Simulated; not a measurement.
**Lattice dynamics of LuRh3C (Pm-3m)**

Aim: the vibrations of LuRh3C (Pm-3m), their spectra, and whether the structure is stable.

Main program and level: unnamed code; DFT PBEsol, scalar-relativistic, plane waves, PAW; PAW set soft_1.

### Step 1. Set-up

Symmetry: Pm-3m, No. 221, cubic system. The conventional cell has a = 4.116 Å, b = 4.116 Å, c = 4.116 Å, α = 90.00°, β = 90.00°, γ = 90.00°. Lu has 12 Rh at 2.91 Å nearest. Rh has 2 C at 2.06 Å and 8 Rh at 2.91 Å and 4 Lu at 2.91 Å nearest. Nearest to C lie 6 Rh at 2.06 Å. Farther neighbours are not listed.

### Step 2. Relaxation

The cell and atoms are relaxed, since residual forces and stress would shift the frequencies.

Contents of input.yaml:

```yaml
crystal:
  lattice:
    - [4.11552588, 0.0, 0.0]
    - [0.0, 4.11552588, 0.0]
    - [0.0, 0.0, 4.11552588]
  atoms:
    - { symbol: Lu, position: [0.0, 0.0, 0.0] }
    - { symbol: Rh, position: [0.0, 0.5, 0.5] }
    - { symbol: Rh, position: [0.5, 0.5, 0.0] }
    - { symbol: Rh, position: [0.5, 0.0, 0.5] }
    - { symbol: C, position: [0.5, 0.5, 0.5] }
kpoints:
  mp_grid: { grid: [10, 10, 10] }
hamiltonian:
  xc: pbesol
  pseudopotentials: { kind: paw, paw: { folder: soft_1 }, xc_functional: pbe }
scf:
  occupations: { method: gaussian, width: 0.1 }
output:
  forces: true
  stress: true
  eigenvalues: true
  write_density: true
  write_potential: true
  elf: true
  volumetric_format: npy
relax:
  adjacent_minimum: "off"
  f_tol: 0.005
  max_steps: 80
  cell: { stress_tol: 0.05 }
```

The run is started by

```sh
> dft run input.yaml --threads 4 --pin off --max-ram 10240MiB --backend cpu --events-out ev --progress --plain --runs-dir out
```

Numbers of over 12 decimals in the logs are rounded to 6 here.

The program printed:

```text
Engine: dft, aarch64-unknown-linux-gnu
Pseudopotentials: kind: paw
Pseudopotential: Lu, paw, valence charge 25, recommended cutoff 420 eV (normal), soft_1/Lu.paw
Pseudopotential: Rh, paw, valence charge 17, recommended cutoff 420 eV (normal), soft_1/Rh.paw
Pseudopotential: C, paw, valence charge 4, recommended cutoff 420 eV (normal), soft_1/C.paw
Functional definition: PBEsol
  exchange = pbesol_x
  correlation = pbesol_c
Crystal: 5 atoms, lattice volume = 69.707 Å³
Basis set: ecut = 420 eV, 1357 PW (Γ), exchange–correlation on 60×60×60 points (8 copies of the dense FFT grid, shifted against one another)
Bands: 48, of which v1, the nominal top of the filled ones, is band 40 counted from 1 (39 counted from 0)
Symmetry: 48 space group operations
Space group: Pm-3m (ITA 221), of the structure as read, at distance tolerance 4.1e-5 Å
k-points: 56 of 1000
Non-local potential: Lu, projectors of the file, l = 0: 3, l = 1: 2, l = 2: 2, l = 3: 3
Non-local potential: Rh, projectors of the file, l = 0: 3, l = 1: 2, l = 2: 2, l = 3: 1
Non-local potential: C, projectors of the file, l = 0: 2, l = 1: 2, l = 2: 1
PAW form: soft (Blöchl's): semilocal exchange-correlation on the pseudo side does not see the compensation charge
PAW frozen core: Lu, regenerated for the run's functional, and the local potential with it (the file was generated under x = pbe(κ = 0.804, μ = 0.219515), c = pbe(β = 0.066725))
PAW frozen core: Rh, regenerated for the run's functional, and the local potential with it (the file was generated under x = pbe(κ = 0.804, μ = 0.219515), c = pbe(β = 0.066725))
PAW frozen core: C, regenerated for the run's functional, and the local potential with it (the file was generated under x = pbe(κ = 0.804, μ = 0.219515), c = pbe(β = 0.066725))
PAW one-centre angular grid: Lu, 590 points (default); XC on 64 Gauss nodes
PAW one-centre angular grid: Rh, 590 points (default); XC on 64 Gauss nodes
PAW one-centre angular grid: C, 110 points (default); XC on 64 Gauss nodes
Initial density: superposition of atomic densities (chi_scale 0.1, normalization cell, long waves kept (reshape's long-wave potential 0.00 eV rms))
Initial wavefunctions: pseudopotential atomic-orbital guess
Functional: x = pbesol(κ = 0.804, μ = 0.123457), c = pbesol(β = 0.046)
SCF iter   1: F=—  HF=-33891.805641 eV  |F-HF|=—  |Δ(HF+E_count)|=         —  Δρ=3.00e-1  dr2=1.16e2  ethr=3.10e-3  ⟨swp⟩=5.6  Hψ=10788  notcnv=0
preconditioner: auto → Kerker (q_TF=auto, 2.792 Å⁻¹)  [metal: Δε(μ)=0.013 eV  Ē_g=11.207 eV  σ=0.100 eV  W_gap=0.07  n_scr=26 (ndim 8)  ℏωp=32.7 eV  f_vac=0.000  D(μ)=5.77/eV (n_scr^D=80)]
SCF iter   2: F=—  HF=-33882.023228 eV  |F-HF|=—  |Δ(HF+E_count)|=    9.78e0  Δρ=1.28e-1  dr2=2.42e1  ethr=3.10e-3  ⟨swp⟩=4.1  Hψ=6446  notcnv=0  defer=82
SCF iter   3: F=—  HF=-33879.517207 eV  |F-HF|=—  |Δ(HF+E_count)|=    2.51e0  Δρ=5.38e-2  dr2=5.18e0  ethr=3.10e-3  ⟨swp⟩=3.6  Hψ=6657  notcnv=0  defer=76
SCF iter   4: F=—  HF=-33878.495320 eV  |F-HF|=—  |Δ(HF+E_count)|=    1.02e0  Δρ=3.42e-2  dr2=2.18e0  ethr=3.10e-3  ⟨swp⟩=3.3  Hψ=5765  notcnv=0  defer=87
SCF iter   5: F=—  HF=-33877.969719 eV  |F-HF|=—  |Δ(HF+E_count)|=   5.26e-1  Δρ=1.69e-2  dr2=1.77e-1  ethr=2.72e-3  ⟨swp⟩=4.3  Hψ=5742  notcnv=0  defer=99
SCF iter   6: F=—  HF=-33877.941791 eV  |F-HF|=—  |Δ(HF+E_count)|=   2.79e-2  Δρ=3.61e-3  dr2=1.18e-2  ethr=2.21e-4  ⟨swp⟩=2.6  Hψ=5863  notcnv=0  defer=114
SCF iter   7: F=—  HF=-33877.932702 eV  |F-HF|=—  |Δ(HF+E_count)|=   9.09e-3  Δρ=1.39e-3  dr2=3.19e-3  ethr=1.48e-5  ⟨swp⟩=3.1  Hψ=4976  notcnv=0  defer=114
SCF iter   8: F=—  HF=-33877.932307 eV  |F-HF|=—  |Δ(HF+E_count)|=   3.95e-4  Δρ=9.00e-4  dr2=1.39e-3  ethr=3.99e-6  ⟨swp⟩=2.1  Hψ=4048  notcnv=0  defer=113
SCF iter   9: F=—  HF=-33877.931929 eV  |F-HF|=—  |Δ(HF+E_count)|=   3.78e-4  Δρ=1.46e-4  dr2=2.54e-5  ethr=1.74e-6  ⟨swp⟩=2.0  Hψ=4129  notcnv=0  defer=113
SCF iter  10: F=—  HF=-33877.931927 eV  |F-HF|=—  |Δ(HF+E_count)|=   1.58e-6  Δρ=4.29e-5  dr2=1.92e-6  ethr=3.17e-8  ⟨swp⟩=3.0  Hψ=5688  notcnv=0  defer=113
SCF iter  11: F=-33877.931926 eV  HF=-33877.931926 eV  |F-HF|=1.96e-8  |Δ(HF+E_count)|=   5.37e-7  Δρ=8.36e-6  dr2=5.17e-8  ethr=1.25e-10  ⟨swp⟩=19.1  Hψ=31528  notcnv=0
SCF 1 converged in 11 iterations: F = -33877.931926 eV  dr2 = 5.17e-8
  greatest PAW one-centre occupation: 0.999 electrons in one spin orbital (limit 2), on the Rh atom at site 1 (counted from 0), in its partial waves of l = 0
relax step   1: F+E_penalty+E_count = -33877.93192641 eV  Δ(F+E_penalty+E_count) = +0.000e0 eV  max|allowed force component| = 5.701e-29 eV/Å  Δτ_max = 0.0000 Å  P = -3.475 GPa  Ω = 69.707 Å³  (11 SCF iters, dr2 threshold 1.00e-7 eV, accepted)
Crystal: 5 atoms, lattice volume = 68.129 Å³
Initial density: handed on by an earlier stage of this run
Initial wavefunctions: those handed on with the density
iter 1 solved again at ethr=4.90e-5 eV; its pass at ethr=3.10e-3 eV (dr2=3.92e-2 eV) is discarded
SCF iter   1: F=—  HF=-33877.950024 eV  |F-HF|=—  |Δ(HF+E_count)|=         —  Δρ=5.68e-3  dr2=3.66e-2  ethr=4.90e-5  ⟨swp⟩=2.0  Hψ=14193  notcnv=0
preconditioner: auto → Resta (q_TF=auto, 2.802 Å⁻¹)  ε∞=12.5  [insulator: Δε(μ)=0.137 eV  Ē_g=9.739 eV  σ=0.100 eV  W_gap=0.63  n_scr=26 (ndim 8)  ℏωp=33.1 eV  f_vac=0.000  D(μ)=0.55/eV (n_scr^D=0)  ε∞_Penn≈12.5]
SCF iter   2: F=—  HF=-33877.944325 eV  |F-HF|=—  |Δ(HF+E_count)|=   5.70e-3  Δρ=3.07e-3  dr2=1.18e-2  ethr=4.57e-5  ⟨swp⟩=1.3  Hψ=2754  notcnv=0
SCF iter   3: F=—  HF=-33877.942825 eV  |F-HF|=—  |Δ(HF+E_count)|=   1.50e-3  Δρ=1.34e-3  dr2=1.04e-3  ethr=1.48e-5  ⟨swp⟩=2.0  Hψ=4018  notcnv=0
SCF iter   4: F=—  HF=-33877.942964 eV  |F-HF|=—  |Δ(HF+E_count)|=   1.39e-4  Δρ=1.51e-3  dr2=1.72e-3  ethr=1.30e-6  ⟨swp⟩=2.1  Hψ=4937  notcnv=0
SCF iter   5: F=—  HF=-33877.942637 eV  |F-HF|=—  |Δ(HF+E_count)|=   3.27e-4  Δρ=6.26e-4  dr2=3.18e-4  ethr=1.30e-6  ⟨swp⟩=2.7  Hψ=5584  notcnv=0
SCF iter   6: F=—  HF=-33877.942564 eV  |F-HF|=—  |Δ(HF+E_count)|=   7.31e-5  Δρ=1.74e-4  dr2=1.74e-5  ethr=3.98e-7  ⟨swp⟩=2.8  Hψ=5643  notcnv=0
SCF iter   7: F=—  HF=-33877.942560 eV  |F-HF|=—  |Δ(HF+E_count)|=   4.20e-6  Δρ=3.13e-5  dr2=6.85e-7  ethr=2.18e-8  ⟨swp⟩=2.1  Hψ=5048  notcnv=0
SCF iter   8: F=-33877.942560 eV  HF=-33877.942560 eV  |F-HF|=1.06e-8  |Δ(HF+E_count)|=   7.36e-8  Δρ=7.30e-6  dr2=2.43e-8  ethr=6.25e-10  ⟨swp⟩=13.6  Hψ=30068  notcnv=0
SCF 2 converged in 8 iterations: F = -33877.942560 eV  dr2 = 2.43e-8
  greatest PAW one-centre occupation: 0.999 electrons in one spin orbital (limit 2), on the Rh atom at site 3 (counted from 0), in its partial waves of l = 0
[...]
preconditioner: auto → Resta (q_TF=auto, 2.799 Å⁻¹)  ε∞=12.6  [insulator: Δε(μ)=0.129 eV  Ē_g=9.683 eV  σ=0.100 eV  W_gap=0.59  n_scr=26 (ndim 8)  ℏωp=32.9 eV  f_vac=0.000  D(μ)=0.57/eV (n_scr^D=0)  ε∞_Penn≈12.6]
SCF iter   2: F=—  HF=-33877.944971 eV  |F-HF|=—  |Δ(HF+E_count)|=   6.03e-4  Δρ=9.77e-4  dr2=1.20e-3  ethr=4.72e-6  ⟨swp⟩=1.5  Hψ=2952  notcnv=0
SCF iter   3: F=—  HF=-33877.944833 eV  |F-HF|=—  |Δ(HF+E_count)|=   1.38e-4  Δρ=3.53e-4  dr2=8.34e-5  ethr=1.51e-6  ⟨swp⟩=2.0  Hψ=4177  notcnv=0
SCF iter   4: F=—  HF=-33877.944768 eV  |F-HF|=—  |Δ(HF+E_count)|=   6.49e-5  Δρ=2.41e-4  dr2=2.88e-5  ethr=1.04e-7  ⟨swp⟩=3.0  Hψ=5316  notcnv=0
SCF iter   5: F=—  HF=-33877.944763 eV  |F-HF|=—  |Δ(HF+E_count)|=   5.19e-6  Δρ=1.58e-4  dr2=2.37e-5  ethr=3.60e-8  ⟨swp⟩=2.6  Hψ=5097  notcnv=0
SCF iter   6: F=—  HF=-33877.944758 eV  |F-HF|=—  |Δ(HF+E_count)|=   4.78e-6  Δρ=2.16e-5  dr2=6.92e-7  ethr=2.96e-8  ⟨swp⟩=2.2  Hψ=4481  notcnv=0
SCF iter   7: F=-33877.944758 eV  HF=-33877.944758 eV  |F-HF|=2.80e-8  |Δ(HF+E_count)|=   3.34e-7  Δρ=5.72e-6  dr2=3.02e-8  ethr=6.25e-10  ⟨swp⟩=13.8  Hψ=30116  notcnv=0
SCF 3 converged in 7 iterations: F = -33877.944758 eV  dr2 = 3.02e-8
relax step   3: F+E_penalty+E_count = -33877.94475767 eV  Δ(F+E_penalty+E_count) = -2.198e-3 eV  max|allowed force component| = 1.321e-28 eV/Å  Δτ_max = 0.0000 Å  P = -0.048 GPa  Ω = 68.645 Å³  energy of the carried Pulay correction = +9.845e-4 eV  (7 SCF iters, dr2 threshold 5.00e-7 eV, accepted)
[...]
relax step   4: F+E_penalty+E_count = -33877.94379113 eV  Δ(F+E_penalty+E_count) = +9.665e-4 eV  max|allowed force component| = 1.035e-28 eV/Å  Δτ_max = 0.0000 Å  P = -0.059 GPa  Ω = 68.645 Å³  stress off target by 5.93e-2 GPa  SCF on the basis re-selected at this cell (its energy is not comparable with the rows above)  (6 SCF iters)
[...]
relax step   5: F+E_penalty+E_count = -33877.94381080 eV  Δ(F+E_penalty+E_count) = -1.967e-5 eV  max|allowed force component| = 9.765e-30 eV/Å  Δτ_max = 0.0000 Å  P = -0.001 GPa  Ω = 68.627 Å³  energy of the carried Pulay correction = +1.641e-5 eV  (6 SCF iters, dr2 threshold 8.78e-9 eV, accepted)
iter 1 solved again at ethr=3.28e-8 eV; its pass at ethr=3.10e-3 eV (dr2=2.63e-5 eV) is discarded
SCF iter   1: F=—  HF=-33877.943779 eV  |F-HF|=—  |Δ(HF+E_count)|=         —  Δρ=1.97e-6  dr2=1.91e-9  ethr=3.28e-8  ⟨swp⟩=4.9  Hψ=22812  notcnv=0
eigensolver tolerance schedule: the retry pair's looser diagonalisation over-reported the residual by 13777.85 of it (diagonalisation noise at 0.17 of the residual, at the tolerance the schedule requests for it); recorded, not acted on — ethr = c·dr2/N_el stays at c = 1.0e-1
SCF iter   2: F=—  HF=-33877.943787 eV  |F-HF|=—  |Δ(HF+E_count)|=   8.04e-6  Δρ=1.09e-6  dr2=4.81e-10  ethr=2.38e-12  ⟨swp⟩=4.7  Hψ=9642  notcnv=0
SCF iter   3: F=—  HF=-33877.943787 eV  |F-HF|=—  |Δ(HF+E_count)|=  8.73e-11  Δρ=6.27e-7  dr2=2.30e-10  ethr=1.00e-12  ⟨swp⟩=2.2  Hψ=3933  notcnv=0
SCF iter   4: F=—  HF=-33877.943787 eV  |F-HF|=—  |Δ(HF+E_count)|=  5.09e-11  Δρ=3.03e-7  dr2=6.35e-11  ethr=1.00e-12  ⟨swp⟩=2.0  Hψ=3285  notcnv=0
iter 5 did not close the SCF: its close was put off for the readings that it lacked (scf_convergence_deferred on its scf_iter line)
SCF iter   5: F=-33877.943787 eV  HF=-33877.943787 eV  |F-HF|=1.46e-11  |Δ(HF+E_count)|=  2.18e-11  Δρ=8.50e-8  dr2=9.03e-12  ethr=1.00e-12  ⟨swp⟩=1.1  Hψ=2747  notcnv=0
iter 6 did not close the SCF: its close was put off for the readings that it lacked (scf_convergence_deferred on its scf_iter line)
SCF iter   6: F=-33877.943787 eV  HF=-33877.943787 eV  |F-HF|=7.28e-12  |Δ(HF+E_count)|=    0.00e0  Δρ=5.15e-8  dr2=1.66e-12  ethr=1.00e-12  ⟨swp⟩=1.1  Hψ=2692  notcnv=0
iter 7 did not close the SCF: its close was put off for the readings that it lacked (scf_convergence_deferred on its scf_iter line)
SCF iter   7: F=-33877.943787 eV  HF=-33877.943787 eV  |F-HF|=7.28e-12  |Δ(HF+E_count)|=    0.00e0  Δρ=2.55e-8  dr2=3.64e-13  ethr=1.00e-12  ⟨swp⟩=1.1  Hψ=2697  notcnv=0
iter 8 did not close the SCF: its close was put off for the readings that it lacked (scf_convergence_deferred on its scf_iter line)
SCF iter   8: F=-33877.943787 eV  HF=-33877.943787 eV  |F-HF|=0.00e0  |Δ(HF+E_count)|=    0.00e0  Δρ=7.59e-9  dr2=2.75e-14  ethr=1.00e-12  ⟨swp⟩=1.1  Hψ=2695  notcnv=0
SCF iter   9: F=-33877.943787 eV  HF=-33877.943787 eV  |F-HF|=0.00e0  |Δ(HF+E_count)|=    0.00e0  Δρ=2.04e-9  dr2=3.31e-15  ethr=1.00e-12  ⟨swp⟩=5.7  Hψ=14428  notcnv=0
SCF 6 converged in 9 iterations: F = -33877.943787 eV  dr2 = 3.31e-15
relax step   6: F+E_penalty+E_count = -33877.94378680 eV  Δ(F+E_penalty+E_count) = +2.400e-5 eV  max|allowed force component| = 2.651e-29 eV/Å  Δτ_max = 0.0000 Å  P = -0.001 GPa  Ω = 68.627 Å³  stress off target by 7.63e-4 GPa  SCF on the basis re-selected at this cell (its energy is not comparable with the rows above)  (9 SCF iters)
basis re-selected at this cell: Δ(F+E_penalty+E_count) = +2.400e-5 eV, ΔP = +0.000 GPa vs the last step (what re-selecting the basis moved, of the pressure what is left beyond the Pulay correction that the steps carried, after the strain that the cell walked since its last selection, with what the two solves' SCF thresholds leave and, on support functions, any second-order correction that the steps lacked; it is no m [...]
SCF converged after 9 iterations
Free energy (F): -33877.943787 eV
Harris-Foulkes:  -33877.943787 eV  (|F-HF|=0.00e0)
Internal energy: -33877.940949 eV  (E = F + TS)
E sigma→0 (E₀):  -33877.942368 eV
Entropy (-TS):   -0.002838 eV (-0.568 meV/atom)
Fermi energy:    20.550075 eV
--- Per-component energies (eV) ---
  E_band       = -131.824401
  E_kinetic    = 2123.653560
  E_local      = -10760.095850  (includes V_loc(G=0)·N_el)
  E_nonlocal   = 1613.626218
  E_hartree    = 4283.066926
  E_xc         = -857.649639
  E_vxc        = -1071.605631  (∫ρ·V_xc dr)
  E_paw        = -18018.954145  (= ΣΔE_a)
  E_vpaw       = -603.536412  (= ΣTr[D̂ρ^β])
  E_aug_tail   = -0.000139  (compensation charges beyond the density's cutoff)
  E_ewald      = -12263.629467
  E_core_change = 2.041587  (= ΣΔE_core)
  E_smearing   = -0.002838  (= −TS)
  E_closure    = -0.000000  (closes the sum)
  Σ components = -33877.943787   (vs F -33877.943787, Δ=0.00e0)
--- Forces (eV/Å), atoms counted from 1 ---
  atom   1  Lu     0.00000000     0.00000000    -0.00000000
  atom   2  Rh     0.00000000     0.00000000    -0.00000000
  atom   3  Rh    -0.00000000    -0.00000000     0.00000000
  atom   4  Rh     0.00000000    -0.00000000     0.00000000
  atom   5  C     -0.00000000     0.00000000     0.00000000
  max |Σ_I F_I| component: 1.68e-29 eV/Å
--- Stress (GPa, compression-positive) ---
       -0.000763       0.000000      -0.000000
        0.000000      -0.000763      -0.000000
       -0.000000      -0.000000      -0.000763
  P = ⅓ Tr σ = -0.0008 GPa (-0.008 kbar)
--- Band table (eV; the first three rows and the last of 56) ---
  k-point 0: bands = [... 36 lower, 18.7258, 18.7258, 20.4462, 20.4462, 20.4462, 20.4981, 24.2557, 24.2557, ... 4 higher]
  k-point 1: bands = [... 36 lower, 18.7335, 19.1061, 20.4196, 20.4465, 20.5017, 20.5017, 24.2069, 24.2934, ... 4 higher]
  k-point 2: bands = [... 36 lower, 18.7511, 19.3378, 20.1908, 20.4470, 20.6491, 20.6491, 24.0721, 24.4292, ... 4 higher]
  k-point 55: bands = [... 36 lower, 20.2903, 20.2903, 20.2903, 21.3000, 21.3000, 21.3000, 22.2944, 22.2944, ... 4 higher]
--- Relaxed structure (4 steps of the walk, 4 accepted, 2 SCFs on fresh bases) ---
  F+E_penalty+E_count = -33877.94378680 eV   max|allowed force component| = 2.651e-29 eV/Å   (the final SCF, on the basis selected at the relaxed cell)
  cell:  # Å, volume = 68.6273 Å³
    - [4.094168, 0, 0]
    - [0, 4.094168, 0]
    - [0, 0, 4.094168]
  atoms:
    - { symbol: Lu, position: [0, 0, 0] }
    - { symbol: Rh, position: [0, 0.5, 0.5] }
    - { symbol: Rh, position: [0.5, 0.5, 0] }
    - { symbol: Rh, position: [0.5, 0, 0.5] }
    - { symbol: C, position: [0.5, 0.5, 0.5] }
```

The job ended after 25 s (4 threads of Arm Neoverse V1, shared host; peak memory 0.52 GiB; 95 s of CPU time).

Relaxation path:

```tsv
step	energy less that of the first step (eV)	largest force component (eV/Å)	pressure (GPa)	volume (Å³)
1	0.0000	0.0000	-3.48	69.71
2	-0.0106	0.0000	1.73	68.13
3	-0.0128	0.0000	-0.05	68.64
4*	-0.0119	0.0000	-0.06	68.64
5	-0.0119	0.0000	0.00	68.63
6*	-0.0119	0.0000	0.00	68.63
```

Relaxation steps marked * repeat the geometry before them on a plane-wave basis chosen anew for their cell, so energy and pressure can jump there.

Forces are held to the 48 operations that the run works with; a distortion that breaks them can't arise in this run.

```tsv
conventional cell, symmetrised	before	after	change
a (Å)	4.116	4.094	-0.5 %
b (Å)	4.116	4.094	-0.5 %
c (Å)	4.116	4.094	-0.5 %
volume (Å³/atom)	13.94	13.73	-1.5 %
```

Numbers from this step:

| Item | Value |
| --- | --- |
| pressure | -7.63e-4 GPa |
| volume per atom | 13.73 Å³ |
| gap on the k-mesh | 0 eV |

Valence density in the ac plane at fractional y = 0.500, with atoms of Rh and C within 0.2 Å of it. It is the smooth field of the valence electrons, not physical close to the nuclei.

Ten even steps from '_' (0 e/Å³) to '@' (13 e/Å³), each cell a mean:
```
________..--##%%++::________
__________..--==--..________
______________..____________
____________________________
--::____________________..::
##++..________..________--++
@@##::______......____..==%%
%%**::______....________--##
==--..__________________..--
..________________________..
____________________________
__________..::::..__________
__________--**##++::________
________..==%%@@##--________
```
Columns run along a (4.1 Å), rows up along c (4.1 Å). Atoms in or near the plane, at fractional coordinates: Rh at (0.00, 0.50), Rh at (0.50, 0.00), C at (0.50, 0.50).

ELF in the ac plane at fractional y = 0.500, with atoms of Rh and C within 0.2 Å of it. It is the smooth field of the valence electrons, not physical close to the nuclei.

Ten even steps from '0' (0.05) to '9' (0.75), each cell a mean:
```
33325799873233
33323578752233
22222234322222
43223344433223
76325899973257
98526965894378
99636820594489
99636942694379
87425898983257
54224566653235
22222233222222
33322466532233
33324799863233
33325899974233
```
Columns run along a (4.1 Å), rows up along c (4.1 Å). Atoms in or near the plane, at fractional coordinates: Rh at (0.00, 0.50), Rh at (0.50, 0.00), C at (0.50, 0.50).

Electrostatic potential energy in the ac plane at fractional y = 0.500, with atoms of Rh and C within 0.2 Å of it. With pseudopotentials it is smooth inside the atoms' cores, unlike the true potential.

Ten even steps from '0' (-58 eV) to '9' (23 eV), each cell a mean:
```
99996300148999
99997522358999
99999866789999
78999988899988
34789876799854
01478743578731
00378521368620
01478632478620
23689865789853
66899988899976
99999877789999
99998643479999
99996310148999
99996200037999
```
Columns run along a (4.1 Å; values clipped at the 3rd and 97th percentile), rows up along c (4.1 Å). Atoms in or near the plane, at fractional coordinates: Rh at (0.00, 0.50), Rh at (0.50, 0.00), C at (0.50, 0.50).

In this step the volume went from 13.94 to 13.73 Å³/atom.

### Step 3. Relaxing to small forces for the phonons

Phonons need a cell at rest on their own settings, so the relaxation is repeated with tight tolerances on forces and stress, using the mesh and the filling of the phonon run that follows.

Contents of input.yaml:

```yaml
crystal:
  lattice:
    - [4.0941683501, 0.0, 0.0]
    - [0.0, 4.0941683501, 0.0]
    - [0.0, 0.0, 4.0941683501]
  atoms:
    - { symbol: Lu, position: [0.0, 0.0, 0.0] }
    - { symbol: Rh, position: [0.0, 0.5, 0.5] }
    - { symbol: Rh, position: [0.5, 0.5, 0.0] }
    - { symbol: Rh, position: [0.5, 0.0, 0.5] }
    - { symbol: C, position: [0.5, 0.5, 0.5] }
kpoints:
  mp_grid: { grid: [12, 12, 12] }
hamiltonian:
  xc: pbesol
  pseudopotentials: { kind: paw, paw: { folder: soft_1 }, xc_functional: pbe }
scf:
  occupations: { method: methfessel_paxton, width: 0.2 }
output:
  forces: true
  stress: true
  eigenvalues: true
relax:
  adjacent_minimum: "off"
  f_tol: 0.001
  max_steps: 60
  cell: { stress_tol: 0.01 }
```

The program printed:

```text
[...]
Crystal: 5 atoms, lattice volume = 68.627 Å³
Basis set: ecut = 420 eV, 1357 PW (Γ), exchange–correlation on 60×60×60 points (8 copies of the dense FFT grid, shifted against one another)
Bands: 48, of which v1, the nominal top of the filled ones, is band 40 counted from 1 (39 counted from 0)
Symmetry: 48 space group operations
[...]
k-points: 84 of 1728
[...]
--- Relaxed structure (2 steps of the walk, 2 accepted, 1 SCFs on fresh bases) ---
[...]
cell:  # Å, volume = 68.6179 Å³
    - [4.093980, 0, 0.0]
    - [0, 4.093980, 0.0]
    - [0.0, 0.0, 4.093980]
  atoms:
    - { symbol: Lu, position: [0, 0, 0] }
    - { symbol: Rh, position: [0, 0.5, 0.5] }
    - { symbol: Rh, position: [0.5, 0.5, 0] }
    - { symbol: Rh, position: [0.5, 0, 0.5] }
    - { symbol: C, position: [0.5, 0.5, 0.5] }
[key lines of the parts left out:]
SCF converged after 6 iterations
Free energy (F): -33877.940731 eV
Fermi energy:    20.544425 eV
P = ⅓ Tr σ = 0.0094 GPa (0.094 kbar)
```

Wall time 18 s (4 threads); peak memory 0.56 GiB; 67 s of CPU time.

Little changed from the start: no atom moved by 0.005 Å and no cell edge by 0.1 %.

This step gave:

| Property | Result |
| --- | --- |
| pressure | 0.009400 GPa |
| volume per atom | 13.72 Å³ |

The forces vanish by symmetry and the pressure is 0.009 GPa, within the tolerances set. The cell now holds 13.72 Å³/atom.

(Continued in part 2 of 2.)

[Logs are printed without paths, hosts, clocks, repeated set-up lines and the standing remarks that a program may print on its own settings, such as how far it seeks lower states.]

[Hosts, paths, dates, database ids (printed as entryN), source tags and the programs' standing remarks are cut or masked in the printed files.]
